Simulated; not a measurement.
## What other settings do to the phonons of ZrC (model cell, started as zinc blende)

Wanted: the effect of changed and faulty phonon settings on ZrC (model cell, started as zinc blende).

Calculated with an electronic-structure code; DFT PBE, scalar-relativistic, plane waves, PAW.

Most raw output is cut from this account.

The structure was built from a prototype and need not be the compound's stable phase.

## 1. Set-up

It takes space group F-43m (No. 216, cubic). The conventional cell has a = 5.090 Å, b = 5.090 Å, c = 5.090 Å, α = 90.00°, β = 90.00°, γ = 90.00°. Nearest to Zr lie 4 C at 2.20 Å. Nearest to C lie 4 Zr at 2.20 Å. Farther neighbours are not listed.

As a file:

```cif
data_structure
_symmetry_space_group_name_H-M 'F-43m'
_symmetry_Int_Tables_number 216
_cell_length_a 5.0905
_cell_length_b 5.0905
_cell_length_c 5.0905
_cell_angle_alpha 90.000
_cell_angle_beta 90.000
_cell_angle_gamma 90.000
_cell_volume 131.91
loop_
_atom_site_label
_atom_site_type_symbol
_atom_site_symmetry_multiplicity
_atom_site_Wyckoff_symbol
_atom_site_fract_x
_atom_site_fract_y
_atom_site_fract_z
_atom_site_occupancy
Zr1 Zr 4 a 0.00000 0.00000 0.00000 1
C1 C 4 d 0.25000 0.25000 0.75000 1
```

## 2. Zone-centre response

The cell comes from relaxations at this level that are not shown. The zone centre comes first: it holds the modes that light can see, as far as symmetry allows. The response to a homogeneous field gives the Born charges and the dielectric tensor, and its change with displacement the Raman tensors.

Input file input.yaml:

```yaml
crystal:
  lattice:
    - [0.0, 2.5452401236, 2.5452401236]
    - [2.5452401236, 0.0, 2.5452401236]
    - [2.5452401236, 2.5452401236, 0.0]
  atoms:
    - { symbol: Zr, position: [0.0, 0.0, 0.0] }
    - { symbol: C, position: [0.25, 0.25, 0.25] }
kpoints:
  mp_grid: { grid: [12, 12, 12] }
hamiltonian:
  xc: pbe
scf:
  occupations: { method: fixed }
output:
  eigenvalues: true
phonons:
  method: dfpt
  dielectric: true
  rigid_motions: translations
  raman: true
```

Run with:

```
$ dft run input.yaml --threads 4 --pin off --max-ram 7168MiB --backend cpu --events-out ev --progress --plain --runs-dir out
```

Elapsed: 2.5 min, on 4 threads of Arm Neoverse V1, shared host; peak memory 1.6 GiB; 10 min of CPU time.

This step gave:

```
gap on the k-mesh                                       : 0.4900 eV
volume per atom                                         : 16.49 Å³
sum-rule residual before enforcement                    : 6.11e-5 eV/Å²
miss of the charge sum rule                             : 1.83e-4 e
estimated error of the dielectric tensor                : 0.1038
estimated error of the Born charges                     : 0.02408 e
point group                                             : -43m
highest optical mode at the zone centre (no LO-TO term) : 512.4 cm⁻¹
lowest optical zone-centre mode                         : 512.4 cm⁻¹
mean high-frequency dielectric constant                 : 28.85
largest Born charge (third of the trace)                : 4.425 e
mean static dielectric constant                         : 39.33
top of the zone-centre spectrum with the field          : 598.3 cm⁻¹
```

Without the LO-TO term. Patterns of degenerate modes are one choice out of their space. The modes at Γ (shares of kinetic energy by element, %):

| mode | frequency (cm⁻¹) | symmetry | Zr % | C % |
| --- | --- | --- | --- | --- |
| 1 | 0.0 | acoustic | 88 | 12 |
| 2 | 0.0 | acoustic | 88 | 12 |
| 3 | 0.0 | acoustic | 88 | 12 |
| 4 | 512.4 | T2 | 12 | 88 |
| 5 | 512.4 | T2 | 12 | 88 |
| 6 | 512.4 | T2 | 12 | 88 |

Displacements in mode 6 (512.4 cm⁻¹), the largest set to 1:
```
Zr1  0.00 -0.13 -0.02
C2   0.00  1.00  0.18
```

Before it was imposed, the acoustic sum rule was missed by 6.1e-5 eV/Å² and the charge sum rule by 1.8e-4 e. Small misses are needed for a sound result but don't prove that mesh and cutoff are converged. The lowest optical mode is real, 512 cm⁻¹.

The log warns of the k mesh: “the force constants stand on the 12×12×12 k-mesh, whose period is 11.16 times the interband length at k = (0.1667, 0.4167, -0.3333), direct gap 0.677 eV, under 14: take them and everything formed from them as unconverged”.

## 3. Phonons on a q mesh

Stability and thermal properties need the whole zone. Linear response on a 4×4×4 q mesh gives force constants as far as a supercell of that size would, and the tensors from the zone-centre run are typed in so that the long-range dipole term is interpolated apart.

input.yaml, the sections that differ from step 2:

```yaml
phonons:
  method: dfpt
  qmesh: [4, 4, 4]
  temperatures: { t_max: 1000, t_step: 50 }
  qpath:
    path:
      - [[0.0, 0.0, 0.0], [-0.5, -0.5, 0.0], [-0.375, -0.375, 0.25]]
      - [[-0.375, 0.0, 0.375], [0.0, 0.0, 0.0], [0.0, 0.0, 0.5], [-0.5, -0.25, 0.25], [-0.5, -0.5, 0.0]]
    npoints: 10
  non_analytic_term:
    high_frequency_dielectric_tensor: [[28.8455, 0.0, 0.0], [0.0, 28.8455, 0.0], [0.0, 0.0, 28.8455]]
    born_effective_charges:
      - { species: Zr, tensor: [[4.4252, 0.0, 0.0], [0.0, 4.4252, 0.0], [0.0, 0.0, 4.4252]] }
      - { species: C, tensor: [[-4.4252, 0.0, 0.0], [0.0, -4.4252, 0.0], [0.0, 0.0, -4.4252]] }
    source: "zone-centre run at this cell"
# crystal, kpoints, hamiltonian, scf, output: as in step 2
```

Run time: 2.4 min. Hardware: 4 threads; peak memory 1.8 GiB; 9.3 min of CPU time.

Numbers from this step:

```yaml
sum_rule_residual_before_enforcement: 5.38e-5 eV/Å²
lowest_frequency_on_the_path: 0 cm⁻¹
highest_frequency_on_the_path_or_at_a_solved_wavevector: 650 cm⁻¹
mean_frequency: 346.4 cm⁻¹
debye_temperature_second_moment: 736 K
logarithmic_mean_frequency: 283.9 cm⁻¹
lowest_mode_on_the_q_mesh_acoustic_modes_at_gamma_apart: 66.83 cm⁻¹
zero_point_energy_per_atom: 64.42 meV
heat_capacity_at_300_k: 19.30 J/(mol atoms K)
vibrational_entropy_at_300_k: 20.49 J/(mol atoms K)
edges_of_the_widest_gap_between_branches_on_path_and_mesh: 255.3, 412.7 cm⁻¹
```

Frequencies (cm⁻¹) solved at each irreducible wavevector; negative means imaginary. Frequencies by wavevector, by row:

| q in reciprocal lattice units | star | mode 1 | mode 2 | mode 3 | mode 4 | mode 5 | mode 6 |
| --- | --- | --- | --- | --- | --- | --- | --- |
| 0 0 0 | 1 | 0 | 0 | 0 | 512.4 | 512.4 | 512.4 |
| 0 0 0.25 | 8 | 66.8 | 66.8 | 174.4 | 507.6 | 507.6 | 635.2 |
| 0 0 -0.5 | 4 | 101 | 101 | 251.9 | 502.2 | 502.2 | 631.3 |
| 0 0.25 0.25 | 6 | 108.6 | 108.6 | 179.1 | 468.5 | 468.5 | 643.5 |
| 0 0.25 -0.5 | 24 | 140.9 | 177 | 237.3 | 460.1 | 473.8 | 633.5 |
| 0 0.25 -0.25 | 12 | 109.5 | 175.6 | 218.4 | 481.2 | 489.4 | 627.9 |
| 0 -0.5 -0.5 | 3 | 173.8 | 173.8 | 255.3 | 412.8 | 412.8 | 650 |
| 0.25 -0.5 -0.25 | 6 | 189.6 | 199.8 | 233.8 | 426.4 | 482.2 | 623.2 |

Symmetry leaves 8 wavevectors to solve. The lowest mode among them, the acoustic zeros apart, lies at q = (0, 0, 0.25) and is real, 66.8 cm⁻¹.

## 4. Test: SCF threshold 1e-05 eV

The change under test: SCF threshold 1e-05 eV. Left out, the threshold of a response run is 1e-10 eV or tighter, since second derivatives need a tighter ground state than energies do; the typed value is looser. Against the base run the input also has a 2×2×2 q mesh, its own field response in place of the typed tensors and a cap on SCF iterations.

input.yaml, the sections that differ from step 3:

```yaml
scf:
  occupations: { method: fixed }
  max_iter: 100
  convergence: { dr2_threshold: 1.0e-05 }
phonons:
  method: dfpt
  dielectric: true
  rigid_motions: translations
  qmesh: [2, 2, 2]
  temperatures: { t_max: 1000, t_step: 50 }
  qpath:
    path:
      - [[0.0, 0.0, 0.0], [-0.5, -0.5, 0.0], [-0.375, -0.375, 0.25]]
      - [[-0.375, 0.0, 0.375], [0.0, 0.0, 0.0], [0.0, 0.0, 0.5], [-0.5, -0.25, 0.25], [-0.5, -0.5, 0.0]]
    npoints: 10
# crystal, kpoints, hamiltonian, output: as in step 3
```

It took 50 s on 4 threads; peak memory 0.97 GiB; 3.1 min of CPU time.

Numbers from this step:

```
sum-rule residual before enforcement                       : 0.01771 eV/Å²
miss of the charge sum rule                                : 1.77e-4 e
estimated error of the dielectric tensor                   : 0.1027
estimated error of the Born charges                        : 0.03377 e
mean frequency                                             : 346.7 cm⁻¹
Debye temperature (second moment)                          : 734 K
logarithmic mean frequency                                 : 285.9 cm⁻¹
mean high-frequency dielectric constant                    : 28.84
largest Born charge (third of the trace)                   : 4.424 e
mean static dielectric constant                            : 39.32
lowest mode on the q mesh (acoustic modes at Γ apart)      : 101.0 cm⁻¹
zero-point energy per atom                                 : 64.48 meV
heat capacity at 300 K                                     : 19.29 J/(mol atoms K)
vibrational entropy at 300 K                               : 20.31 J/(mol atoms K)
edges of the widest gap between branches, on path and mesh : 255.3, 412.8 cm⁻¹
```

Frequencies (cm⁻¹) solved at each irreducible wavevector; negative means imaginary. Frequencies by wavevector, by row:

| q in reciprocal lattice units | star | mode 1 | mode 2 | mode 3 | mode 4 | mode 5 | mode 6 |
| --- | --- | --- | --- | --- | --- | --- | --- |
| 0 0 0 | 1 | 0 | 0 | 0 | 512.4 | 512.4 | 512.4 |
| 0 0 -0.5 | 4 | 101 | 101 | 251.9 | 502.2 | 502.2 | 631.3 |
| 0 -0.5 -0.5 | 3 | 173.8 | 173.8 | 255.3 | 412.8 | 412.8 | 650 |

Without the LO-TO term. Patterns of degenerate modes are one choice out of their space. The modes at Γ (shares of kinetic energy by element, %):

(Unchanged from step 2.)

With SCF threshold 1e-05 eV the modes at Γ move by less than 0.1 cm⁻¹. The program converged the ground state far past the typed threshold, as a response run does, so the frequencies hardly move; the sum-rule residuals can still show it.

The log warns of the k mesh: “the force constants stand on the 12×12×12 k-mesh, whose period is 11.16 times the interband length at k = (0.1667, 0.4167, -0.3333), direct gap 0.677 eV, under 14: take them and everything formed from them as unconverged”.

## 5. Test: a typed displacement of 0.08 Å

The change under test: a typed displacement of 0.08 Å. A short step drowns in force noise and a long one picks up anharmonic terms. Against the base run the input also has finite displacements, to which this key belongs, in place of linear response, in a 2×2×2 supercell and no typed dielectric and Born tensors.

input.yaml, the sections that differ from step 4:

```yaml
scf:
  occupations: { method: fixed }
phonons:
  method: fd
  supercell: [2, 2, 2]
  temperatures: { t_max: 1000, t_step: 50 }
  qpath:
    path:
      - [[0.0, 0.0, 0.0], [-0.5, -0.5, 0.0], [-0.375, -0.375, 0.25]]
      - [[-0.375, 0.0, 0.375], [0.0, 0.0, 0.0], [0.0, 0.0, 0.5], [-0.5, -0.25, 0.25], [-0.5, -0.5, 0.0]]
    npoints: 10
  amplitude: 0.08
# crystal, kpoints, hamiltonian, output: as in step 4
```

The job ended after 2.8 min (4 threads; peak memory 1.5 GiB; 11 min of CPU time).

This step gave:

```yaml
atoms_in_the_supercell: 16
sum_rule_residual_before_enforcement: 7.10e-5 eV/Å²
miss_of_the_charge_sum_rule: 3.82e-4 e
estimated_error_of_the_born_charges: 0.02423 e
highest_frequency_on_the_path_or_at_a_solved_wavevector: 649.9 cm⁻¹
highest_optical_mode_at_the_zone_centre_no_lo_to_term: 512.3 cm⁻¹
lowest_optical_zone_centre_mode: 512.3 cm⁻¹
largest_born_charge_third_of_the_trace: 4.425 e
top_of_the_zone_centre_spectrum_with_the_field: 598.2 cm⁻¹
heat_capacity_at_300_k: 19.30 J/(mol atoms K)
```

Without the LO-TO term. Patterns of degenerate modes are one choice out of their space. Modes at Γ, with each element's share of the kinetic energy:

| mode | frequency (cm⁻¹) | symmetry | Zr % | C % |
| --- | --- | --- | --- | --- |
| 1 | 0.0 | acoustic | 88 | 12 |
| 2 | 0.0 | acoustic | 88 | 12 |
| 3 | 0.0 | acoustic | 88 | 12 |
| 4 | 512.3 | T2 | 12 | 88 |
| 5 | 512.3 | T2 | 12 | 88 |
| 6 | 512.3 | T2 | 12 | 88 |

With finite displacements and a typed displacement of 0.08 Å in place of linear response, the modes at Γ move by less than 0.1 cm⁻¹. The program judged the typed step too long and went on with 0.02 Å, as its log says.

## 6. Test: Methfessel-Paxton smearing 0.05 eV

The change under test: Methfessel-Paxton smearing 0.05 eV. Smearing changes how the states near the Fermi level or the gap screen a displacement. Against the base run the input also has a 2×2×2 q mesh and no typed dielectric and Born tensors.

input.yaml: that of step 5 with these lines changed.

```diff
@@ -13,3 +13,3 @@
 scf:
-  occupations: { method: fixed }
+  occupations: { method: methfessel_paxton, width: 0.05 }
 output:
@@ -17,4 +17,4 @@
 phonons:
-  method: fd
-  supercell: [2, 2, 2]
+  method: dfpt
+  qmesh: [2, 2, 2]
   temperatures: { t_max: 1000, t_step: 50 }
@@ -25,2 +25 @@
     npoints: 10
-  amplitude: 0.08
```

Wall time 46 s (4 threads); peak memory 0.99 GiB.

This step gave:

```
sum-rule residual before enforcement                       : 6.15e-5 eV/Å²
highest frequency on the path or at a solved wavevector    : 650 cm⁻¹
mean frequency                                             : 346.8 cm⁻¹
highest optical mode at the zone centre (no LO-TO term)    : 512.4 cm⁻¹
lowest optical zone-centre mode                            : 512.4 cm⁻¹
top of the zone-centre spectrum with the field             : 598.3 cm⁻¹
heat capacity at 300 K                                     : 19.29 J/(mol atoms K)
edges of the widest gap between branches, on path and mesh : 255.3, 412.7 cm⁻¹
```

Frequencies (cm⁻¹) solved at each irreducible wavevector; negative means imaginary. Frequencies by wavevector, by row:

| q in reciprocal lattice units | star | mode 1 | mode 2 | mode 3 | mode 4 | mode 5 | mode 6 |
| --- | --- | --- | --- | --- | --- | --- | --- |
| 0 0 0 | 1 | 0 | 0 | 0 | 512.4 | 512.4 | 512.4 |
| 0 0 -0.5 | 4 | 101 | 101 | 251.9 | 502.2 | 502.2 | 631.3 |
| 0 -0.5 -0.5 | 3 | 173.8 | 173.8 | 255.3 | 412.8 | 412.8 | 650 |

Without the LO-TO term. Patterns of degenerate modes are one choice out of their space. The modes at Γ (shares of kinetic energy by element, %):

(Unchanged from step 2.)

With Methfessel-Paxton smearing 0.05 eV the modes at Γ move by less than 0.1 cm⁻¹. The gap is many times the width, so the smearing changes the occupations by next to nothing.

## 7. What came out

* highest optical mode at the zone centre (no LO-TO term), base: 512 cm⁻¹
* lowest optical zone-centre mode, base: 512 cm⁻¹
* highest optical mode at the zone centre (no LO-TO term), SCF threshold 1e-05 eV: 512 cm⁻¹
* lowest optical zone-centre mode, SCF threshold 1e-05 eV: 512 cm⁻¹
* highest optical mode at the zone centre (no LO-TO term), a typed displacement of 0.08 Å: 512 cm⁻¹
* lowest optical zone-centre mode, a typed displacement of 0.08 Å: 512 cm⁻¹
* highest optical mode at the zone centre (no LO-TO term), Methfessel-Paxton smearing 0.05 eV: 512 cm⁻¹
* lowest optical zone-centre mode, Methfessel-Paxton smearing 0.05 eV: 512 cm⁻¹

**Reading.** With SCF threshold 1e-05 eV the modes at Γ move by less than 0.1 cm⁻¹. The program converged the ground state far past the typed threshold, as a response run does, so the frequencies hardly move; the sum-rule residuals can still show it. With finite displacements and a typed displacement of 0.08 Å in place of linear response, the modes at Γ move by less than 0.1 cm⁻¹. The program judged the typed step too long and went on with 0.02 Å, as its log says. With Methfessel-Paxton smearing 0.05 eV the modes at Γ move by less than 0.1 cm⁻¹. The gap is many times the width, so the smearing changes the occupations by next to nothing. With the field response the log warns that the k mesh is coarse for the force constants too, so the frequencies may not be converged. The program warns that the interpolation holds no quadrupole term, so branches close to Γ can be off in this crystal. The starting cell was built on a prototype and not taken from a measurement, so the phase need not exist. These are harmonic frequencies at zero temperature: anharmonic shifts, linewidths and thermal expansion are left out.

[Logs are printed without paths, hosts, clocks, repeated set-up lines and the standing remarks that a program may print on its own settings, such as how far it seeks lower states.]

[Hosts, paths, dates, database ids (printed as entryN), source tags and the programs' standing remarks are cut or masked in the printed files.]
